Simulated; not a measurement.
# Barriers and T(E) in SiC/GaN/TiC, part 3 of 3

Aim: where the metal's Fermi level sits in the semiconductor's gap in SiC/GaN/TiC, and what the stack passes. The semiconductor is SiC zinc blende(111), undoped, with its far face capped by hydrogen, and the metal is TiC rock salt(111), with GaN zinc blende(111) between them (whole bilayers). After relaxation the nearest pair at the metal is Ti–Ga at 3.01 Å, at a slant. The common net has a side of 3.097 Å, which strains the semiconductor by +0.0 %, the layer between by -3.7 % and the metal by +1.1 %, against typed lattice constants near PBE's. The first steps treat the bulk crystals alone.

PBE DFT, plane waves, PAW files (the session's first sound run).

So far, transmission at the Fermi level (a spin, zone mean): step 5 (T(E) from the semiconductor into the metal, atomic planes …) 0.00165; step 6 (35 atoms, atomic planes in the barrier 6, gap between the …) 6.9e-5. Also channels of the lower lead: step 5 0.0278.

## (9) The first cell with another functional, cutoff 500 eV

This step: r2SCAN DFT, plane waves, PAW files; ballistic transmission by layer matching between semi-infinite leads.

System of this step: SiC/GaN/TiC. The cell holds 33 atoms: 14 C, 7 Si, 2 N, 2 Ga, 7 Ti and 1 H. Cell: a = 3.097 Å, b = 3.097 Å, c = 54.625 Å, α = 90.0°, β = 90.0°, γ = 120.0°. Regions: left electrode, 14 atoms (7 C and 7 Si); barrier, 4 atoms (2 N and 2 Ga); right electrode, 14 atoms (7 Ti and 7 C). Vacuum lies along c.

r2SCAN opens the gap somewhat, so the first cell is run again with it to see how the barriers share the change.

File input.yaml:

```yaml
crystal:
  lattice:
    - [3.097, 0.0, 0.0]
    - [-1.5485, 2.6820806755, 0.0]
    - [0.0, 0.0, 54.6245527421]
  atoms:
    - { symbol: C, position: [0.66666667, 0.33333333, 0.148284967] }
    - { symbol: Si, position: [0.0, 0.0, 0.1598568573] }
    - { symbol: C, position: [0.0, 0.0, 0.1945768322] }
    - { symbol: Si, position: [0.33333333, 0.66666667, 0.2061487225] }
    - { symbol: C, position: [0.33333333, 0.66666667, 0.2408686973] }
    - { symbol: Si, position: [0.66666667, 0.33333333, 0.2524405877] }
    - { symbol: C, position: [0.66666667, 0.33333333, 0.2871605625] }
    - { symbol: Si, position: [0.0, 0.0, 0.2987324529] }
    - { symbol: C, position: [0.0, 0.0, 0.3334524277] }
    - { symbol: Si, position: [0.33333333, 0.66666667, 0.345024318] }
    - { symbol: C, position: [0.33333333, 0.66666667, 0.3797442929] }
    - { symbol: Si, position: [0.66666667, 0.33333333, 0.3913161832] }
    - { symbol: C, position: [0.66666667, 0.33333333, 0.4262440454] }
    - { symbol: Si, position: [0.0, 0.0, 0.4372879881] }
    - { symbol: "N", position: [0.0, 0.0, 0.4698862842] }
    - { symbol: Ga, position: [0.33333333, 0.66666667, 0.4843344925] }
    - { symbol: "N", position: [0.33333333, 0.66666667, 0.5190287257] }
    - { symbol: Ga, position: [0.66666667, 0.33333333, 0.5345246678] }
    - { symbol: Ti, position: [0.0, 0.0, 0.5788756482] }
    - { symbol: C, position: [0.33333333, 0.66666667, 0.5980641775] }
    - { symbol: Ti, position: [0.66666667, 0.33333333, 0.6215340628] }
    - { symbol: C, position: [0.0, 0.0, 0.6442902841] }
    - { symbol: Ti, position: [0.33333333, 0.66666667, 0.6670465055] }
    - { symbol: C, position: [0.66666667, 0.33333333, 0.6898027268] }
    - { symbol: Ti, position: [0.0, 0.0, 0.7125589482] }
    - { symbol: C, position: [0.33333333, 0.66666667, 0.7353151695] }
    - { symbol: Ti, position: [0.66666667, 0.33333333, 0.7580713909] }
    - { symbol: C, position: [0.0, 0.0, 0.7808276123] }
    - { symbol: Ti, position: [0.33333333, 0.66666667, 0.8035838336] }
    - { symbol: C, position: [0.66666667, 0.33333333, 0.826340055] }
    - { symbol: Ti, position: [0.0, 0.0, 0.8490962763] }
    - { symbol: C, position: [0.33333333, 0.66666667, 0.8718524977] }
    - { symbol: H, position: [0.66666667, 0.33333333, 0.1281475023] }
kpoints:
  mp_grid: { grid: [12, 12, 1] }
scf:
  occupations: { method: fermi_dirac, width: 0.1 }
  max_iter: 150
hamiltonian:
  xc: r2scan
efield:
  axis: 3
  dipole_correction: true
output:
  transmission:
    kmesh: [18, 18]
    e_range: [-2.5, 2.5]
    de: 0.05
    leads: [[5, 7], [25, 27]]
  dos: { projected: true, e_range: [-6, 5], de: 0.05 }
  write_potential: true
  write_density: true
  volumetric_format: npy
```

Started as:

```
dft run input.yaml --threads 4 --pin off --max-ram 16384MiB --backend cpu --events-out ev --progress --plain --runs-dir out
```

Run time: 3.4 min. Hardware: 4 threads of Arm Neoverse V2, shared host; peak memory 3.6 GiB.

Numbers from this step:

| Item | Value |
| --- | --- |
| free energy | -33908.8934 eV |
| Fermi energy | 8.229 eV |
| transmission at the Fermi level (a spin, zone mean) | 0.003986 |
| channels of the upper lead | 0.3889 |
| potential step in the lower lead | 88.8 meV |
| potential step in the upper lead | 49.9 meV |

One spin. Table of transmission, zone mean by energy, zero at the Fermi level:

energy (eV), transmission, zone mean and a bar:
```
    -2.50      0.017 ####
    -2.35      0.025 #####
    -2.25      0.019 ####
    -2.20      0.029 ######
    -2.10      0.016 ###
    -1.95      0.013 ###
    -1.80      0.000 
    -1.70      0.000 
    -1.55      0.000 
    -1.40      0.000 
    -1.30      0.000 
    -1.15      0.000 
    -1.00      0.000 
    -0.90      0.000 
    -0.75      0.000 
    -0.60      0.000 
    -0.45      0.000 
    -0.35      0.000 
    -0.20      0.000 
    -0.05      0.000 
     0.00      0.004 #
     0.05      0.002 
     0.20      0.006 #
     0.35      0.028 ######
     0.45      0.035 ########
     0.60      0.084 ##################
     0.70      0.141 ##############################
     0.75      0.141 ##############################
     0.90      0.089 ###################
     1.00      0.063 #############
     1.15      0.034 #######
     1.30      0.023 #####
     1.40      0.018 ####
     1.55      0.015 ###
     1.70      0.012 ###
     1.80      0.014 ###
     1.95      0.044 #########
     2.10      0.044 #########
     2.25      0.075 ################
     2.35      0.105 ######################
     2.50      0.111 ########################
```

One spin. Open channels, zone mean against energy, zero at the Fermi level:

| energy (eV) | lower lead | upper lead |
| --- | --- | --- |
| -2.400 | 0.472 | 2.12 |
| -2.200 | 0.306 | 1.95 |
| -2.000 | 0.157 | 1.81 |
| -1.800 | 0 | 1.62 |
| -1.600 | 0 | 1.42 |
| -1.400 | 0 | 1.31 |
| -1.200 | 0 | 1.06 |
| -1.000 | 0 | 0.963 |
| -0.800 | 0 | 0.778 |
| -0.600 | 0 | 0.630 |
| -0.400 | 0 | 0.444 |
| -0.200 | 0 | 0.287 |
| 0.000 | 0.0278 | 0.389 |
| 0.200 | 0.0648 | 0.407 |
| 0.400 | 0.120 | 0.537 |
| 0.600 | 0.139 | 0.630 |
| 0.800 | 0.176 | 0.772 |
| 1.000 | 0.269 | 0.880 |
| 1.200 | 0.306 | 0.948 |
| 1.400 | 0.343 | 1.11 |
| 1.600 | 0.472 | 1.18 |
| 1.800 | 0.528 | 1.28 |
| 2.000 | 0.602 | 1.40 |
| 2.200 | 0.639 | 1.38 |
| 2.400 | 0.75 | 1.67 |

Transmission over k1 and k2. At 0.0000 eV from the Fermi level.

Ten even steps from '_' (0.000) to '@' (0.192):
```
__@@______________@@________________
____________________________________
____________________________________
____________________________________
____________________________________
____________________________________
____________________________________
____________________________________
::@@______________________________@@
____________________________________
____________________________________
____________________________________
____________________________________
____________________________________
____________________________________
____________________________________
__________________@@______________@@
::________________::________________
```
Columns: k1 (b1) from -0.5 to 0.444; rows upwards: k2 (b2) from -0.5 to 0.444.

Projected DOS an atom over height of the atomic layer and energy from the Fermi level. Layers: H C Si C Si C Si C Si C Si C Si C Si N Ga N Ga Ti C Ti C Ti C Ti C Ti C Ti C Ti C; projections on atoms miss part of the total, and the computed bands can run out at the top of the range; a column is the mean of 3 neighbouring layers, the last of those left over.

Ten even steps from '0' (0.00 states/eV) to '9' (1.90 states/eV), each cell a mean:
```
00000011110
11111123235
11111139795
01111127484
00001138473
00000034242
00000023131
00000021121
00000041011
00000010014
00000011002
00000000113
00000011112
00000232223
01000114443
12110236674
13221254433
13232222222
13232322331
13232321211
12222211010
12122100000
```
Columns: height of the atomic layer (Å) from 7.94 to 46.4 (not evenly spaced); rows upwards: energy from the Fermi level (eV) from -6 to 5.

The semiconductor's channels close between -1.90 and -0.10 eV. In the worse lead the potential repeats within 89 meV, which the program flags as too much for a lead, so a field runs through the lead, as a polar stacking gives, or the lead is short. At one or more of this run's solves the program warned of density in the dipole ramp over its bound, where dipole, forces and levels can be off.

## (10) A check of the settings

This step: PBE DFT, plane waves, PAW files; ballistic transmission by layer matching between semi-infinite leads; changed: output.transmission.e_range = [-0.02, 0.02], output.transmission.de = 0.01.

This run repeats an earlier one, its twin (the mis run, 4 atomic planes between the electrodes), with two settings changed (output.transmission.e_range, output.transmission.de; files written aside). The setting was drawn as a possible misstep, on purpose. Where the input is shown as a difference, that is against the step before, not the twin.

Edit input.yaml of step 9 so:

```diff
@@ -45,3 +45,3 @@
 hamiltonian:
-  xc: r2scan
+  xc: pbe
 efield:
@@ -52,4 +52,4 @@
     kmesh: [18, 18]
-    e_range: [-2.5, 2.5]
-    de: 0.05
+    e_range: [-0.02, 0.02]
+    de: 0.01
     leads: [[5, 7], [25, 27]]
```

The job ended after 87 s (4 threads; peak memory 2.4 GiB).

Residual by cycle:

cycle, log10 residual and a bar from the least value:
```
        1        1.4 ###########################
        2        2.4 ##############################
        4        1.1 ##########################
        5        0.0 #######################
        6       -1.2 ###################
        7       -0.8 ####################
        9       -2.0 ################
       10       -2.6 ###############
       11       -3.4 ############
       12       -4.5 #########
       14       -6.7 ##
       15       -7.4
```

The run finished. A setting was moved off its sound value on purpose, so it serves as a test and not as the result.

The fault put into the input: a range too narrow for a conductance (output.transmission.e_range = [-0.02, 0.02] and output.transmission.de = 0.01).

Side by side:

| quantity | this run | sound run | difference |
| --- | --- | --- | --- |
| transmission at the Fermi level (a spin, zone mean) | 0.0016447 | 0.0016452 | -4.7e-7 |

## (11) What came out

| Property | Result |
| --- | --- |
| valence edge of the semiconductor lead against the Fermi level, 4 planes | -1.55 eV |
| conduction edge of the semiconductor lead against the Fermi level, 4 planes | -0.10 eV |
| valence edge of the semiconductor lead against the Fermi level, 6 planes | -1.55 eV |
| conduction edge of the semiconductor lead against the Fermi level, 6 planes | -0.15 eV |
| valence edge of the semiconductor lead against the Fermi level, 8 planes | -1.55 eV |
| conduction edge of the semiconductor lead against the Fermi level, 8 planes | -0.15 eV |
| valence edge of the semiconductor lead against the Fermi level, r2SCAN | -1.90 eV |
| conduction edge of the semiconductor lead against the Fermi level, r2SCAN | -0.10 eV |

In words: The metal's Fermi level lies at the conduction edge of the semiconductor (edges at -1.55 and -0.10 eV), so no Schottky barrier is left for electrons in the semiconductor, and the layer between limits the current. The edges are read from the typed mesh and energy grid, to 0.05 eV at best; the semiconductor's potential still steps by 90 meV a period, so they depend on where the lead is cut. Adding 4 atomic planes to the layer under the metal moves the conduction edge by -0.05 eV, about one grid step or less. r2SCAN moves the edges to -1.90 and -0.10 eV, 1.80 eV apart on the grid against 1.45 eV. The semiconductor is undoped and only a few nanometres thick, with its far face capped by hydrogen. A semilocal functional narrows gaps, and the two barriers add up to the gap, so their sum is too small. No spin-orbit coupling, phonons, disorder or image charges enter; the interfaces are ordered, one cell wide and lattice-matched by strain. Semilocal gaps are too small, which can bring a band edge of the barrier nearer to the Fermi level than it is.

[Logs are printed without paths, hosts, clocks, repeated set-up lines and the standing remarks that a program may print on its own settings, such as how far it seeks lower states.]

[Hosts, paths, dates, database ids (printed as entryN), source tags and the programs' standing remarks are cut or masked in the printed files.]
